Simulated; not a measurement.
# Effective band structure of MgMnBr4 (Mg on 50 % of the Mn sites, one arrangement), part 2 of 3

Wanted: the spectral function A(k,E) of MgMnBr4 (Mg on 50 % of the Mn sites, one arrangement) along the parent's path.

DFT, PBEsol, plane-wave PAW, default files, scalar-relativistic.

So far: The starting structure; Relaxation.

The structure was built from a prototype and need not be the compound's stable phase.

In doubt: warnings of the run leave room for a lower electronic state, so energies may not be the lowest and differences between runs may mislead.

### 3. Unfolding onto the small cell

The supercell folds the bands of 4 small cells together. Projecting each state on the small cell's wave vectors undoes that and gives the initial-state part of what angle-resolved photoemission maps, without matrix elements.

Contents of input.yaml:

```yaml
crystal:
  lattice:
    - [-1.906875, 3.3028043837, -6.23375]
    - [-1.906875, 3.3028043837, 6.23375]
    - [7.6275, 0.0, 0.0]
  atoms:
    - { symbol: Br, position: [0.7869602703, 0.5477982739, 0.3326209643] }
    - { symbol: Br, position: [0.2858741271, 0.0463419437, 0.3338924875] }
    - { symbol: Br, position: [0.7858741271, 0.5463419437, 0.8338924875] }
    - { symbol: Br, position: [0.2869602703, 0.0477982739, 0.8326209643] }
    - { symbol: Br, position: [0.2141258729, 0.4536580563, 0.1661075125] }
    - { symbol: Br, position: [0.7130397297, 0.9522017261, 0.1673790357] }
    - { symbol: Br, position: [0.2130397297, 0.4522017261, 0.6673790357] }
    - { symbol: Br, position: [0.7141258729, 0.9536580563, 0.6661075125] }
    - { symbol: Mg, position: [0.0, 0.0, 0.0] }
    - { symbol: Mn, position: [0.5, 0.5, 0.0], spin: 4.0 }
    - { symbol: Mn, position: [0.0, 0.0, 0.5], spin: 4.0 }
    - { symbol: Mg, position: [0.5, 0.5, 0.5] }
magnetization:
  spin_polarized: true
kpoints:
  mp_grid: { grid: [4, 4, 4] }
scf:
  occupations: { method: fermi_dirac, width: 0.02 }
  n_extra_bands: 17
hamiltonian:
  xc: pbesol
  pseudopotentials: { kind: paw }
output:
  forces: true
  stress: true
  efg: { contact_densities: true }
  dos:
    projected: true
    de: 0.05
    e_range: [-30, 12]
    method: { smearing: { sigma: 0.1, scheme: gaussian } }
  eigenstates:
    kpoints:
      - [0.0, 0.0, 0.0]
      - [0.0, 0.0, 0.1]
      - [0.0, 0.0, 0.2]
      - [0.0, 0.0, 0.3]
      - [0.0, 0.0, 0.4]
      - [0.0, 0.0, 0.5]
      # [... 36 more points ...]
      - [-0.2222225, -0.2222225, -0.27777833]
      - [-0.166667, -0.166667, -0.333334]
    e_range: [-12.0, 8.0]
    unfold: { supercell_matrix: [[0, 1, -1], [0, 1, 1], [2, 0, 0]] }
  write_density: true
  write_potential: true
  elf: true
  volumetric_format: npy
```

Run with:

```sh
$ dft run input.yaml --threads 4 --pin off --max-ram 12288MiB --backend cpu --events-out ev --progress --plain --runs-dir out
```

Numbers of over 12 decimals in the logs are rounded to 6 here.

The program printed:

```text
[...]
Crystal: 12 atoms, lattice volume = 314.083 Å³
Basis set: ecut = 420 eV, 6127 PW (Γ), exchange–correlation on 100×100×108 points (8 copies of the dense FFT grid, shifted against one another)
Bands: 70, of which v1, the nominal top of the filled ones, is band 53 counted from 1 (52 counted from 0)
Symmetry: 4 space group operations
[...]
k-points: 36 of 64
[...]
Starting moments: Σ|m| = 8 μB on 2 of 12 sites
[...]
SCF iter   1: F=—  HF=-33472.562758 eV  |F-HF|=—  |Δ(HF+E_count)|=         —  Δρ=6.75e-2 (↑6.49e-2 ↓6.75e-2)  dr2=8.26e1  dr2_m=1.20e-1  M=7.895 μB ∫|m|=7.902 μB  β_m=0.30  ethr=3.10e-3  ⟨swp⟩=9.4  Hψ=23972  notcnv=0  defer=97
[...]
SCF iter  12: F=-33466.595209 eV  HF=-33466.595209 eV  |F-HF|=9.60e-10  |Δ(HF+E_count)|=   1.42e-8  Δρ=6.44e-7 (↑6.44e-7 ↓3.50e-7)  dr2=3.02e-9  dr2_m=1.24e-10  M=10.000 μB ∫|m|=10.011 μB  ethr=8.43e-12  ⟨swp⟩=18.8  Hψ=44606  notcnv=0
SCF 1 converged in 12 iterations: F = -33466.595209 eV  dr2 = 3.02e-9
[...]
NSCF: frozen V_eff on 44 k-points
SCF converged after 12 iterations
Magnetization: 10.0000 μB (58.0000 up, 48.0000 down)
Absolute magnetization: 10.0090 μB (∫|ρ↑−ρ↓|, with the PAW one-centre terms)
[...]
Per-site moments (μB) at R_I (Å): [(0.075794, 1.095287), (0.039873, 1.094903), (0.039873, 1.094903), (0.075794, 1.095287), (0.039873, 1.094903), (0.075794, 1.095287), (0.075794, 1.095287), (0.039873, 1.094903), (0.00628963, 1.098686), (4.367096, 1.094903), (4.367096, 1.094903), (0.00628963, 1.098686)]
Free energy (F): -33466.595209 eV
[...]
Internal energy: -33466.595209 eV  (E = F + TS)
E sigma→0 (E₀):  -33466.595209 eV
Fermi energy:    5.391871 eV
[...]
--- Forces (eV/Å), atoms counted from 1 ---
  atom   1  Br     0.00638306    -0.00368487    -0.00460398
  atom   2  Br    -0.00903072     0.00521401    -0.00097080
  atom   3  Br    -0.00903072     0.00521401    -0.00097080
  atom   4  Br     0.00638306    -0.00368487    -0.00460398
  atom   5  Br     0.00903072    -0.00521401     0.00097080
  atom   6  Br    -0.00638306     0.00368487     0.00460398
  atom   7  Br    -0.00638306     0.00368487     0.00460398
  atom   8  Br     0.00903072    -0.00521401     0.00097080
  atom   9  Mg     0.00000000     0.00000000     0.00000000
  atom  10  Mn     0.00000000     0.00000000     0.00000000
  atom  11  Mn     0.00000000     0.00000000     0.00000000
  atom  12  Mg     0.00000000    -0.00000000     0.00000000
  max |Σ_I F_I| component: 1.73e-18 eV/Å
--- Stress (GPa, compression-positive) ---
        0.062498       0.008051       0.010351
        0.008051       0.071770      -0.005965
        0.010351      -0.005965       0.564773
  P = ⅓ Tr σ = 0.2330 GPa (2.330 kbar)
--- PAW observables at the nuclei: V_zz in 10²¹ V/m², potentials from the cell's mean, atoms counted from 1 ---
  atom   1  Br V_zz =    -4.094839   η = 0.4906   by run symmetry: allowed
            electrostatic potential = -4906.479297 V   contact ρ = 292713.948655 e/Å³   contact ρ_s (e/Å³): all electrons +1.620595, valence +1.521700
  atom   2  Br V_zz =    -3.765546   η = 0.6609   by run symmetry: allowed
[...]
atom   3  Br V_zz =    -3.765546   η = 0.6609   by run symmetry: allowed
[...]
atom   4  Br V_zz =    -4.094839   η = 0.4906   by run symmetry: allowed
[...]
atom   5  Br V_zz =    -3.765546   η = 0.6609   by run symmetry: allowed
[...]
atom   6  Br V_zz =    -4.094839   η = 0.4906   by run symmetry: allowed
[...]
atom   7  Br V_zz =    -4.094839   η = 0.4906   by run symmetry: allowed
[...]
atom   8  Br V_zz =    -3.765546   η = 0.6609   by run symmetry: allowed
[...]
atom   9  Mg V_zz =    +0.119501   η = 0.2186   by run symmetry: allowed
[...]
atom  10  Mn V_zz =    +0.335338   η = 0.0240   by run symmetry: allowed
[...]
atom  11  Mn V_zz =    +0.335338   η = 0.0240   by run symmetry: allowed
[...]
atom  12  Mg V_zz =    +0.119501   η = 0.2186   by run symmetry: allowed
[...]
--- Band table (eV; the first three rows and the last of 72) ---
  k-point 0 ↑: bands = [... 49 lower, 3.0570, 3.1066, 3.1066, 3.1098, 3.2817, 4.3332, 4.4739, 4.5426, ... 13 higher]
  k-point 1 ↑: bands = [... 49 lower, 2.9358, 2.9966, 3.0607, 3.0748, 3.2387, 4.3031, 4.3283, 4.5309, ... 13 higher]
  k-point 2 ↑: bands = [... 49 lower, 2.8266, 2.9961, 2.9961, 3.1085, 3.1085, 4.2525, 4.2525, 4.5322, ... 13 higher]
  k-point 35 ↓: bands = [... 49 lower, 6.5027, 6.6919, 6.6919, 6.7182, 6.7182, 7.1564, 7.1564, 7.5010, ... 13 higher]
```

It took 67 s on 4 threads of Arm Neoverse V2, shared host; peak memory 1.6 GiB; 4.4 min of CPU time.

Numbers from this step:

```yaml
pressure: 0.2330 GPa
gap_on_the_k_mesh: 1.555 eV
zero_of_energy: valence-band maximum
share_of_occupied_states_in_no_projected_shell: 0.0094 of the occupied states in the window
```

A(k,E), total, spin up over k along the path and E. Zero: valence-band maximum.

Ten even steps from '_' (0.0 eV⁻¹) to '@' (4.6 eV⁻¹), each cell a mean:
```
__..::::::..____::::__..::....::__________::::::--====--..__
__________..::--::________::--..____________::________..::==
__..::::::::::..________..::__..________..--..::::::::..::::
::......::::::::::......____......::--==--....::::....::____
__..__________________________........____________..________
..______________________________..__________________________
____________________________________________________________
____________________________________________________________
::::......::::....______......::::::::::::..................
..........______....::............________........______..__
@@%%**++==----::------::::==**%%@@@@##****++==--------------
----==========--::--::--====--==----++++++********##++==----
....------==++****++++==------::......::::::----------++==--
....::--====------====++++==::......::--======::........==++
::::::::::::::::::::::::::::::::::::::______..::==----==----
__________________________________________________....______
____________________________________________________________
____________________________________________________________
____________________________________________________________
____________________________________________________________
____________________________________________________________
____________________________________________________________
```
Columns: k along the path (Å⁻¹) from 0 to 4.60 (not evenly spaced); rows upwards: E (eV) from -10.9 to 7.05.

A(k,E), total, spin dn over k along the path and E. Zero: valence-band maximum.

Ten even steps from '0' (0.00 eV⁻¹) to '9' (4.02 eV⁻¹), each cell a mean:
```
001122223201222100000111132233
002221121101122100000232000243
121232321111111222233212233211
102000101000000101221001221100
220000000000000122100000000000
332233333333333333222323333333
443433333333334444444343333333
000000000000000000000000000000
000000000000000000000000000000
000000000000000000000000000000
785431100000125778876321000111
455446665544544654565779998534
002433345545544100012220001442
000243223455431000133344211247
222112222222101222100001344321
000000000000000000000000000000
000000000000000000000000000000
000000000000000000000000000000
000000000000000000000000000000
000000000000000000000000000000
000000000000000000000000000000
000000000000000000000000000000
```
Columns: k along the path (Å⁻¹) from 0 to 4.60 (not evenly spaced); rows upwards: E (eV) from -10.9 to 7.05.

Peaks of A(k,E) at the labelled points: for each region the eleven nearest the zero at most, each over 6 % of that point's highest, and the highest may be left out; weight and spread sum the levels within three half widths or 0.3 eV, so near peaks share levels. Peaks of the spectral function, the first 40 of 66 rows:

| point | weight on | E (eV) | A (1/eV) | weight near the peak | rms spread of levels (eV) |
| --- | --- | --- | --- | --- | --- |
| Γ | total | -3.63 | 3.671 | 1.007 | 0.029 |
| Γ | total | -2.51 | 4.54 | 2.276 | 0.148 |
| Γ | total | -2.31 | 3.952 | 2.377 | 0.186 |
| Γ | total | -2.25 | 3.906 | 2.963 | 0.205 |
| Γ | total | -2.01 | 5.612 | 1.664 | 0.1 |
| Γ | total | -1.47 | 15.92 | 6.95 | 0.109 |
| Γ | total | -0.11 | 3.65 | 1.102 | 0.04 |
| Γ | total | 1.57 | 1.959 | 0.442 | 0 |
| Γ | total | 2.05 | 4.314 | 1.094 | 0.018 |
| Γ | total | 2.89 | 6.506 | 2.037 | 0.055 |
| Γ | total | 3.21 | 4.176 | 1.455 | 0.133 |
| M | total | -2.77 | 8.393 | 4.046 | 0.173 |
| M | total | -2.51 | 5.44 | 3.926 | 0.147 |
| M | total | -2.19 | 3.057 | 2.472 | 0.204 |
| M | total | -1.97 | 5.333 | 2.064 | 0.166 |
| M | total | -1.67 | 3.219 | 1.678 | 0.169 |
| M | total | -1.59 | 3.092 | 1.009 | 0.059 |
| M | total | -0.29 | 2.222 | 1.015 | 0.104 |
| M | total | -0.09 | 2.457 | 1.015 | 0.104 |
| M | total | 1.75 | 3.21 | 1.013 | 0.044 |
| M | total | 2.25 | 2.19 | 0.501 | 0 |
| M | total | 2.97 | 3.058 | 1 | 0.047 |
| K | total | -3.07 | 8.8 | 2.861 | 0.071 |
| K | total | -2.63 | 6.773 | 2.556 | 0.101 |
| K | total | -2.45 | 4.659 | 2.865 | 0.154 |
| K | total | -2.25 | 2.218 | 1.19 | 0.126 |
| K | total | -1.91 | 2.78 | 1.539 | 0.156 |
| K | total | -1.69 | 3.489 | 1.397 | 0.113 |
| K | total | -0.57 | 2.285 | 0.892 | 0.078 |
| K | total | -0.43 | 2.163 | 0.892 | 0.078 |
| K | total | 1.99 | 3.378 | 1.461 | 0.104 |
| K | total | 2.19 | 2.703 | 1.461 | 0.104 |
| K | total | 2.69 | 3.667 | 0.973 | 0.024 |
| A | total | -3.99 | 4.33 | 0.988 | 0.012 |
| A | total | -3.61 | 4.389 | 1.017 | 0.003 |
| A | total | -2.65 | 8.057 | 3.292 | 0.114 |
| A | total | -2.37 | 4.708 | 3.25 | 0.176 |
| A | total | -2.15 | 3.748 | 2.661 | 0.192 |
| A | total | -1.95 | 5.209 | 2.136 | 0.156 |
| A | total | -1.57 | 13.88 | 4.974 | 0.072 |

Edge weights, by row:

| state (among the solved points) | E (eV) | k1 | k2 | k3 | weight |
| --- | --- | --- | --- | --- | --- |
| valence top | -0.009 | 0 | 0 | 0.5 | 0.523 |
| valence top | -0.009 | 0.5 | 0.5 | 0 | 0.477 |
| conduction bottom | 1.555 | 0.5 | 0.5 | 0 | 0.568 |
| conduction bottom | 1.555 | 0 | 0 | 0.5 | 0.432 |

The DOS has structure finer than the step of the table below, so its rows give means over 1 eV, whole bins alone (the curve runs from -17.1 to 6.45 eV). Peaks (eV: height): total -14.6: 37.5, -4.4: 15.7, -2.0: 22.1, 2.0: 13.7; Br 4p -4.4: 13.1, -2.5: 17.0, -0.2: 4.72; Mn 3d -3.6: 4.68, -1.7: 6.27, 2.0: 12.7, 2.8: 8.53; Mg 3s -15.1: 0.645, -4.6: 1.19, 4.8: 2.61; Mn 4s -15.1: 0.684, -4.8: 0.857, 4.5: 1.51, 5.6: 1.26.

* holds the states left over by the projection beside any projected weight of its own, shared among the starred shells. DOS against E, zero at the valence-band maximum; means over each step; 7 of 8 lines; values in states/eV/cell:

```
E (eV)    total   Br 4p   Mn 3d    Mg 3s    Mn 4s    Br 4s   Mn 4p*
   -16  0.00161       0       0   2.2e-4   2.2e-4  0.00118        0
   -15     11.0  0.0732  0.0586    0.388    0.372     10.1  0.00281
   -14     5.01  0.0173  0.0539   0.0180   0.0193     4.89   9.5e-4
   -13        0       0       0        0        0        0        0
   -12        0       0       0        0        0        0        0
   -11        0       0       0        0        0        0        0
   -10        0       0       0        0        0        0        0
    -9        0       0       0        0        0        0        0
    -8        0       0       0        0        0        0        0
    -7        0       0       0        0        0        0        0
    -6   1.6e-4  1.2e-4       0   7.1e-6   2.3e-5        0        0
    -5     5.90    4.51   0.271    0.485    0.441    0.150   0.0210
    -4     12.3    9.78    1.75    0.205    0.245    0.179   0.0985
    -3     14.8    12.4    1.97   0.0584   0.0446   0.0582    0.130
    -2     19.4    14.6    4.49   0.0421   0.0265   0.0435   0.0978
    -1     2.21    1.44   0.733  0.00131   9.9e-4  0.00945  0.00999
     0     3.40    1.84    1.51   8.5e-4  0.00194   0.0243   0.0137
     1   0.0665  9.9e-4  0.0599   9.5e-5  0.00111   2.9e-4  0.00204
     2     6.05   0.213    5.56   0.0426   0.0134  0.00934    0.106
     3     3.94   0.591    3.14   0.0198   0.0208   0.0547   0.0575
     4     2.52   0.482  0.0196    0.737    0.564    0.144    0.285
     5     6.70   0.955  0.0435     1.41     1.02    0.218     1.53
```

This run's widths, added to any smearing of the DOS itself: Gaussian 0.6 eV, Lorentzian 0.2 eV plus 0.08 an eV of depth. The intensity by binding energy, zero at the valence-band maximum; values in % of the maximum within 13 eV:

| binding energy (eV) | 21.2 eV | 60 eV | 1486.7 eV | 5414.7 eV |
| --- | --- | --- | --- | --- |
| -1 | 2.02 | 2.57 | 2.19 | 2.33 |
| 0 | 16.8 | 35.4 | 17.3 | 16.1 |
| 1 | 20.8 | 29.0 | 21.1 | 20.5 |
| 2 | 95.6 | 97.9 | 95.7 | 94.3 |
| 3 | 83.4 | 57.8 | 83.7 | 85.0 |
| 4 | 62.5 | 41.8 | 64.5 | 67.5 |
| 5 | 31.8 | 14.3 | 34.2 | 37.7 |
| 6 | 5.28 | 3.00 | 6.01 | 6.99 |
| 7 | 2.04 | 1.40 | 2.72 | 3.61 |
| 8 | 1.14 | 0.929 | 1.98 | 3.06 |
| 9 | 0.741 | 0.751 | 1.87 | 3.33 |
| 10 | 0.523 | 0.728 | 2.18 | 4.29 |
| 11 | 0.391 | 0.864 | 3.06 | 6.47 |
| 12 | - | 1.32 | 5.32 | 11.7 |
| 13 | - | 2.92 | 12.7 | 28.6 |
| 14 | - | 9.84 | 44.0 | 100 |
| 15 | - | 12.0 | 54.3 | 123 |
| 16 | - | 3.78 | 16.9 | 38.2 |
| 17 | - | 1.43 | 6.24 | 14.0 |

Maxima picked by a test of local sharpness, so broad peaks and shoulders can be missing; peaks within 0.45 eV of a curve's cut are left out. Valence peaks, by row:

```csv
photon energy (eV),binding energy (eV),height (% of the maximum within 13 eV),main shell,its share (%)
21.2,2.28,100,Br 4p,94.6
21.2,0.2799,21.88,Br 4p,84.85
60,14.58,14.26,Br 4s,89.01
60,1.88,100,Mn 3d,88.69
60,0.2799,47.3,Mn 3d,94.57
1487,14.58,64.31,Br 4s,98.34
1487,4.13,64.75,Br 4p,91.33
1487,2.28,100,Br 4p,92.96
1487,0.2799,22.51,Br 4p,81.05
5415,14.58,146.3,Br 4s,99.11
5415,4.23,68.8,Br 4p,88.96
5415,2.33,100,Br 4p,96.93
5415,0.2799,20.84,Br 4p,91.18
```

The intensity has structure finer than the step of the table below, so its rows give means over 1 eV, whole bins alone (the curve runs from -17.1 to 1.45 eV). Peaks (eV: height): Br K-beta valence -2.7: 100.0; Br K-beta valence, E along x -2.8: 99.9; Br K-beta valence, E along y -2.8: 99.8; Br K-beta valence, E along z -2.5: 101; Br L3-N1 -14.6: 99.8.

Shapes are the site's partial DOS without matrix elements, which overweights lines from ligand s bands. Table of intensity by emission energy less the core level's binding energy, zero at the valence-band maximum; means over each step; values in % of the unpolarised maximum:

```csv
emission energy less the core level's binding energy (eV),Br K-beta valence,"Br K-beta valence, E along x","Br K-beta valence, E along y","Br K-beta valence, E along z",Br L3-N1,"Mg L2,3",Mn L-alpha
-16,1.76,1.72,1.72,1.84,44.2,10.3,0.400
-15,2.10,2.05,2.05,2.21,87.7,27.6,1.01
-14,2.45,2.41,2.41,2.54,78.9,13.2,1.02
-13,2.87,2.85,2.85,2.90,36.1,3.66,0.474
-12,3.48,3.48,3.48,3.46,17.0,1.66,0.360
-11,4.38,4.41,4.41,4.32,9.49,1.02,0.377
-10,5.73,5.79,5.79,5.61,6.01,0.785,0.454
-9,7.86,7.97,7.97,7.65,4.17,0.750,0.598
-8,11.5,11.7,11.7,11.1,3.12,0.921,0.859
-7,18.3,18.6,18.6,17.5,2.56,1.59,1.40
-6,32.0,32.8,32.8,30.5,2.55,5.55,2.99
-5,56.4,57.6,57.7,53.9,3.76,61.2,11.2
-4,82.0,83.6,83.6,78.8,3.91,38.9,36.7
-3,97.5,98.1,98.0,96.4,2.62,11.8,53.9
-2,91.0,88.7,88.7,95.7,1.86,7.54,86.5
-1,61.4,58.7,58.8,66.5,1.33,1.31,38.4
0,36.0,34.8,34.8,38.5,1.10,0.605,33.5
```

Table of broadened DOS, unweighted empty DOS by E, zero at the valence-band maximum; read off at these points:

E (eV), broadened DOS, unweighted empty DOS (states/eV/cell) and a bar:
```
    -0.95       0.00 
    -0.65       0.00 
    -0.35       0.00 
     0.05       0.00 
     0.35       0.00 
     0.65       0.00 
     0.95       0.04 
     1.35       0.98 ####
     1.65       4.11 ################
     1.95       7.60 #############################
     2.05       7.76 ##############################
     2.25       6.50 #########################
     2.65       5.56 #####################
     2.95       4.96 ###################
     3.25       1.86 #######
     3.55       0.78 ###
     3.95       1.93 #######
     4.25       3.97 ###############
     4.55       6.07 #######################
     4.85       6.80 ##########################
     5.25       6.65 ##########################
     5.55       7.04 ###########################
     5.85       7.29 ############################
```

Spin density in the ac plane at fractional y = 0.000, with atoms of Mg and Mn within 0.2 Å of it.

Values in e/Å³, 11 rows by 16 columns, each cell a mean:
```
0.0 0.0 0.0 0.0 0.0 0.0 0.0 0.0 0.0 0.0 0.0 0.0 0.0 0.0 0.0 0.0
0.0 0.0 0.0 0.0 0.0 0.0 0.0 0.0 0.0 0.0 0.0 0.0 0.0 0.0 0.0 0.0
0.0 0.0 0.0 0.0 0.0 0.0 0.0 0.0 0.0 0.0 0.0 0.0 0.0 0.0 0.0 0.0
0.1 0.0 0.0 0.0 0.0 0.0 0.0 0.0 0.0 0.0 0.0 0.0 0.0 0.0 0.0 0.0
1.9 0.8 0.1 0.0 0.0 0.0 0.0 0.0 0.0 0.0 0.0 0.0 0.0 0.0 0.1 0.9
5.7 1.3 0.1 0.0 0.0 0.0 0.0 0.0 0.0 0.0 0.0 0.0 0.0 0.1 0.6 3.9
0.6 0.1 0.0 0.0 0.0 0.0 0.0 0.0 0.0 0.0 0.0 0.0 0.0 0.0 0.2 0.7
0.0 0.0 0.0 0.0 0.0 0.0 0.0 0.0 0.0 0.0 0.0 0.0 0.0 0.0 0.0 0.0
0.0 0.0 0.0 0.0 0.0 0.0 0.0 0.0 0.0 0.0 0.0 0.0 0.0 0.0 0.0 0.0
0.0 0.0 0.0 0.0 0.0 0.0 0.0 0.0 0.0 0.0 0.0 0.0 0.0 0.0 0.0 0.0
0.0 0.0 0.0 0.0 0.0 0.0 0.0 0.0 0.0 0.0 0.0 0.0 0.0 0.0 0.0 0.0
```
Columns run along a (7.3 Å), rows up along c (7.6 Å). Atoms in or near the plane, at fractional coordinates: Mg at (0.00, 0.00), Mn at (0.00, 0.50).

(Continued in part 3 of 3.)

[Logs are printed without paths, hosts, clocks, repeated set-up lines and the standing remarks that a program may print on its own settings, such as how far it seeks lower states.]

[Hosts, paths, dates, database ids (printed as entryN), source tags and the programs' standing remarks are cut or masked in the printed files.]

[Maps of the electrostatic potential energy from the program leave out the sawtooth potential of an applied field or a dipole correction, so their vacuum need not be flat; work functions include it.]
